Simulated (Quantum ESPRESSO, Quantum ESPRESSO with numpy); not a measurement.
# AlGaN2 ([0001] superlattice of 4 + 4 bilayers, cell built by hand): band edges, effective masses and transport, part 2 of 2

How do electrons and holes move in AlGaN2 ([0001] superlattice of 4 + 4 bilayers, cell built by hand)? Find the band edges, their curvature and the transport coefficients against doping.

Quantum ESPRESSO 7.5; DFT PBEsol, scalar-relativistic, plane waves, GBRV ultrasoft pseudopotentials.

So far. Step 6 (Bands along a path): On this path the gap is direct, 2.42 eV, with the valence top at Γ and the conduction bottom at Γ. Step 7 (Curvature at the band edges): The refined gap is 2.419 eV, within a few meV of the value on the ground-state mesh.

The structure was built from a prototype and need not be the compound's stable phase.

## (8) Transport from the interpolated bands

The bands are interpolated by star functions and summed on a fine mesh. With rigid bands and one relaxation time τ, the Seebeck coefficient is free of τ and the conductivities scale with it.

This step: DFT PBEsol, scalar-relativistic, plane waves, GBRV ultrasoft pseudopotentials (Quantum ESPRESSO with numpy post-processing).

This step gave:

```
hole density-of-states mass at 300 K     : 2.66 m_e, all valleys
electron density-of-states mass at 300 K : 0.277 m_e, all valleys; rough where light
gap used                                 : 2.419 eV
```

Rigid bands, constant relaxation time; rows that the mesh does not resolve are left out; y agrees with x. Transport, by row, the first 40 of 42 rows:

```
T (K)  doping (cm^-3, + holes)  mu - E_VBM (eV)  S x (uV/K)  S z (uV/K)  sigma/tau x (1/(Ω m s))  sigma/tau z (1/(Ω m s))  kappa_e/tau x (W/(m K s))  kappa_e/tau z (W/(m K s))  S² sigma/tau x (W/(m K² s))  S² sigma/tau z (W/(m K² s))  R_H, B along z (cm³/C)  Lorenz number (1e-8 V²/K²)  conductivity mass (m_e)  minority/majority carriers  mean S with tau ~ 1/DOS (uV/K)
  300                 -1.00e21            3.529        -7.2         -15                  4.85e19                  1.06e19                    3.48e14                    6.77e13                       2.50e9                       2.39e9                 -0.0063                        2.37                    0.786                    5.70e-61                             4.3
  300                 -3.00e20            2.934       -14.2        15.8                  2.16e19                  7.09e17                    1.57e14                    5.21e12                       4.34e9                       1.78e8                 -0.0209                        2.43                    0.577                    1.90e-50                            -8.5
  300                 -1.00e20            2.653       -39.7         9.9                  9.10e18                  1.18e18                    6.18e13                    8.28e12                      1.43e10                       1.16e8                 -0.0624                        2.27                    0.436                    3.00e-45                           -27.5
  300                 -3.00e18            2.421      -246.8      -211.3                  3.25e17                  1.93e17                    1.96e12                    7.74e11                      1.98e10                       8.60e9                   -2.08                        1.86                    0.301                    7.90e-40                            -178
  300                  1.00e17           0.1807       773.2       805.5                  2.70e15                  2.29e13                    1.15e10                     1.02e8                       1.61e9                     14900000                     127                        1.42                     1.56                    9.20e-37                           770.7
  300                  1.00e18           0.1211       574.7         607                  2.70e16                  2.29e14                    1.15e11                     1.02e9                       8.91e9                     84400000                    12.7                        1.42                     1.56                    9.20e-39                           572.2
  300                  3.00e18           0.0924         480       512.2                  8.10e16                  6.89e14                    3.46e11                     3.06e9                      1.87e10                       1.81e8                    4.24                        1.42                     1.56                    1.00e-39                           477.5
  300                  1.00e19           0.0604       376.1       407.9                  2.70e17                  2.32e15                    1.16e12                    1.03e10                      3.82e10                       3.86e8                    1.27                        1.44                     1.56                    8.80e-41                           373.5
  300                  3.00e19           0.0295         281       311.8                  8.12e17                  7.14e15                    3.58e12                    3.18e10                      6.41e10                       6.94e8                   0.419                        1.47                     1.55                    8.90e-42                           278.1
  300                  1.00e20          -0.0111       176.6       202.6                  2.72e18                  2.60e16                    1.30e13                    1.17e11                      8.49e10                       1.06e9                   0.122                        1.59                     1.55                    5.50e-43                           172.4
  300                  3.00e20          -0.0715        86.9        93.7                  8.08e18                  9.12e16                    4.63e13                    4.52e11                      6.10e10                       8.01e8                  0.0375                        1.91                     1.56                    1.80e-44                            80.1
  300                  1.00e21          -0.2308        31.7       193.3                  2.32e19                  2.43e17                    1.74e14                    4.55e12                      2.34e10                       9.08e9                 0.00762                        2.51                     1.81                    1.10e-47                              -3
  600                 -3.00e20            2.931       -27.5        26.5                  2.15e19                  7.22e17                    3.00e14                    1.14e13                      1.63e10                       5.09e8                 -0.0209                        2.33                    0.581                    1.70e-25                           -17.5
  600                 -1.00e20            2.648       -75.7           2                  8.86e18                  1.12e18                    1.07e14                    1.21e13                      5.08e10                      4410000                 -0.0628                           2                    0.448                    1.20e-22                           -57.3
  600                 -3.00e19            2.505      -156.4       -80.5                  2.90e18                  8.16e17                    3.18e13                    5.48e12                      7.10e10                       5.29e9                  -0.209                        1.74                    0.383                    6.50e-21                          -111.8
  600                 -1.00e19            2.424        -240      -170.9                  1.00e18                  3.67e17                    1.07e13                    2.07e12                      5.76e10                      1.07e10                  -0.628                        1.65                    0.357                    9.40e-20                          -178.2
  600                 -3.00e18            2.353      -338.8        -273                  3.04e17                  1.23e17                    3.22e12                    6.53e11                      3.49e10                       9.16e9                   -2.09                        1.62                    0.347                    1.30e-18                          -271.7
  600                 -1.00e18            2.293      -431.9      -367.2                  1.02e17                  4.23e16                    1.07e12                    2.21e11                      1.90e10                       5.70e9                   -6.28                        1.61                    0.344                    1.20e-17                          -363.6
  600                 -1.00e17            2.173      -629.6      -565.3                  1.02e16                  4.29e15                    1.07e11                    2.22e10                       4.04e9                       1.37e9                   -62.8                         1.6                    0.343                    1.20e-15                          -560.8
  600                  1.00e17            0.397       830.3       901.5                  2.64e15                  3.00e13                    2.35e10                     7.40e8                       1.82e9                     24400000                     114                         1.5                     1.59                    1.20e-15                           816.6
  600                  1.00e18           0.2779       631.8       703.2                  2.64e16                  3.00e14                    2.35e11                     7.41e9                      1.05e10                       1.48e8                    11.4                         1.5                     1.59                    1.20e-17                           618.2
  600                  3.00e18           0.2208       537.2       608.6                  7.92e16                  9.01e14                    7.06e11                    2.23e10                      2.29e10                       3.34e8                    3.79                         1.5                     1.59                    1.30e-18                           523.5
  600                  1.00e19           0.1577       433.4       505.2                  2.64e17                  3.01e15                    2.37e12                    7.50e10                      4.96e10                       7.69e8                    1.13                        1.51                     1.59                    1.20e-19                           419.6
  600                  3.00e19           0.0985       338.7       411.5                  7.91e17                  9.14e15                    7.19e12                    2.31e11                      9.07e10                       1.55e9                   0.376                        1.53                     1.59                    1.30e-20                           324.4
  600                  1.00e20           0.0275       235.2       312.4                  2.62e18                  3.16e16                    2.50e13                    8.45e11                      1.45e11                       3.08e9                    0.11                        1.61                      1.6                    9.60e-22                           219.4
  600                  3.00e20          -0.0563       143.6       242.4                  7.70e18                  1.04e17                    8.36e13                    3.24e12                      1.59e11                       6.13e9                  0.0343                        1.83                     1.64                    6.30e-23                           122.6
  600                  1.00e21          -0.2144        73.5       251.8                  2.27e19                  7.03e17                    3.28e14                    1.21e13                      1.22e11                      4.46e10                  0.0077                        2.42                     1.84                    8.90e-25                            21.9
  900                 -3.00e20            2.926       -42.4          13                  2.12e19                  7.64e17                    4.22e14                    2.51e13                      3.80e10                       1.29e8                 -0.0211                        2.24                    0.589                    4.70e-17                           -25.7
  900                 -1.00e20            2.636      -104.3       -15.6                  8.58e18                  1.01e18                    1.42e14                    1.28e13                      9.33e10                       2.45e8                 -0.0631                        1.81                    0.465                    5.90e-15                           -81.6
  900                 -3.00e19            2.471        -195      -110.9                  2.77e18                  6.13e17                    4.14e13                    4.90e12                      1.05e11                       7.55e9                   -0.21                        1.58                    0.412                    1.60e-13                          -154.2
  900                 -1.00e19            2.366      -284.6      -204.5                  9.47e17                  2.57e17                    1.38e13                    1.75e12                      7.67e10                      1.07e10                  -0.631                        1.51                    0.393                    1.90e-12                          -233.8
  900                 -3.00e18            2.265      -386.3        -308                  2.87e17                  8.37e16                    4.13e12                    5.41e11                      4.28e10                       7.94e9                    -2.1                        1.49                    0.386                    2.30e-11                          -331.7
  900                 -1.00e18            2.178      -480.4      -402.6                  9.58e16                  2.86e16                    1.38e12                    1.82e11                      2.21e10                       4.63e9                   -6.31                        1.48                    0.384                    2.20e-10                          -424.6
  900                 -1.00e17            1.998      -678.5      -600.9                  9.60e15                  2.89e15                    1.38e11                    1.82e10                       4.42e9                       1.04e9                   -63.1                        1.48                    0.383                     2.20e-8                          -622.2
  900                  1.00e17           0.6304       874.3        1038                  2.50e15                  5.04e13                    3.84e10                     1.87e9                       1.91e9                     54300000                     103                        1.73                     1.67                     2.20e-8                           843.4
  900                  1.00e18           0.4517       675.9       839.4                  2.50e16                  5.05e14                    3.84e11                    1.87e10                      1.14e10                       3.56e8                    10.3                        1.73                     1.67                    2.20e-10                           644.9
  900                  3.00e18           0.3663       581.2       744.9                  7.51e16                  1.52e15                    1.15e12                    5.61e10                      2.54e10                       8.41e8                    3.44                        1.73                     1.67                    2.40e-11                           550.2
  900                  1.00e19           0.2722       477.6       641.5                  2.50e17                  5.08e15                    3.86e12                    1.87e11                      5.71e10                       2.09e9                    1.03                        1.74                     1.67                    2.20e-12                           446.4
  900                  3.00e19           0.1848       383.2       547.8                  7.49e17                  1.54e16                    1.17e13                    5.66e11                      1.10e11                       4.64e9                   0.342                        1.75                     1.68                    2.30e-13                           351.4
  900                  1.00e20           0.0837       280.6       447.8                  2.48e18                  5.41e16                    3.99e13                    1.92e12                      1.95e11                      1.08e10                   0.101                        1.81                     1.69                    1.90e-14                           246.8
```

Mean of the diagonal. The Seebeck coefficient by p-type doping:

```csv
p-type doping (cm^-3),300 K (μV/K),600 K (μV/K),900 K (μV/K)
1.0e17,784,854,929
1.0e18,586,656,730
3.0e18,491,561,636
1.0e19,387,457,532
3.0e19,291,363,438
1.0e20,185,261,336
3.0e20,89.1,176,248
1.0e21,85.6,133,164
```

Density of states against energy, zero at the valence-band maximum; read off at these points:

| energy (eV) | density of states (states/eV/cell) |
| --- | --- |
| -1.500 | 21.1 |
| -1.250 | 10.2 |
| -1.060 | 8.93 |
| -1.000 | 7.10 |
| -0.750 | 4.06 |
| -0.500 | 2.41 |
| -0.250 | 0.841 |
| 0.000 | 0.4 |
| 0.250 | 0 |
| 0.500 | 0 |
| 0.750 | 0 |
| 1.000 | 0 |
| 1.250 | 0 |
| 1.500 | 0 |
| 1.750 | 0 |
| 2.000 | 0 |
| 2.250 | 0 |
| 2.500 | 0.053 |
| 2.750 | 0.113 |
| 3.000 | 0.178 |
| 3.250 | 0.208 |
| 3.500 | 0.414 |
| 3.750 | 0.329 |

Settings: bands on 18×18×2 points, 420 star functions (5 a point), sums on 96×96×11; no shift of the gap.

The thermal density-of-states mass of electrons, 0.28 mₑ, agrees with 0.27 mₑ from the curvature and the valley count.

## (9) What came out

* gap: 2.419 eV, direct
* valence-band maximum: Γ
* conduction-band minimum: Γ
* electron masses (mₑ): 0.242, 0.242, 0.346
* hole masses along [100], from the top branch down (mₑ): 1.81, 0.262
* hole masses along [001], from the top branch down (mₑ): 
* Seebeck coefficient at 300 K, p-type 1e19 cm⁻³ (x, y, z): 376, 376, 408 µV/K

AlGaN2 ([0001] superlattice of 4 + 4 bilayers, cell built by hand) has a direct gap of 2.42 eV at this level, from Γ to Γ, with conductivity masses of 0.27 mₑ (from the curvature) for electrons and 1.6 mₑ (thermal average) for holes. The valence top is 2-fold degenerate, so holes have several branches whose masses depend on direction. At 1e20 cm⁻³ and 300 K the power factor over τ is larger for holes, by a factor of 5.9; equal relaxation times are assumed, which favours heavy bands. Between 1e17 and 1e18 cm⁻³ the Seebeck coefficient of holes falls by 198 µV/K, the (k/e) ln 10 = 198 µV/K a decade of a non-degenerate gas. At 300 K and 1e18 cm⁻³ the holes give a Lorenz number of 1.42e-8 V²/K², against 1.86e-8 for one parabolic band: bands that are flat along one direction or narrow against kT pull it down (1.49e-8 in two dimensions). Semilocal functionals usually give gaps that are too small, and light masses that are too light along with them. Spin–orbit coupling is left out, which can shift and split bands of the heavier elements. The cell was built by hand with ideal stacking and relaxed free-standing, without a substrate.

Measured cost of this study's runs, whether or not they are used above (Quantum ESPRESSO's pw.x, PBEsol, AlGaN2, 16 atoms, cutoff 45 Ry), all on 4 MPI ranks of Arm Neoverse V1, shared host:

| run | k-mesh | dense mesh | runs | wall time |
| --- | --- | --- | --- | --- |
| SCF | 6×6×1 | – | 1 | 2.4 min |
| cell relaxation | 9×9×1 | – | 1 | 16 min |
| SCF | 9×9×1 | – | 1 | 3.6 min |
| states at fixed density | 18×18×2 | 18×18×2 | 1 | 4 min |
| bands at fixed density | – | – | 2 | 3.9 to 6.1 min each |

Each time is that of one step. Some steps read the files of earlier runs, which need not all be listed here.

[Launcher and loader lines and one remark on files are left out of these logs.]

[Logs are printed without paths, hosts, clocks, repeated set-up lines and the standing remarks that a program may print on its own settings, such as how far it seeks lower states.]

[Hosts, paths, dates, database ids (printed as entryN), source tags and the programs' standing remarks are cut or masked in the printed files.]
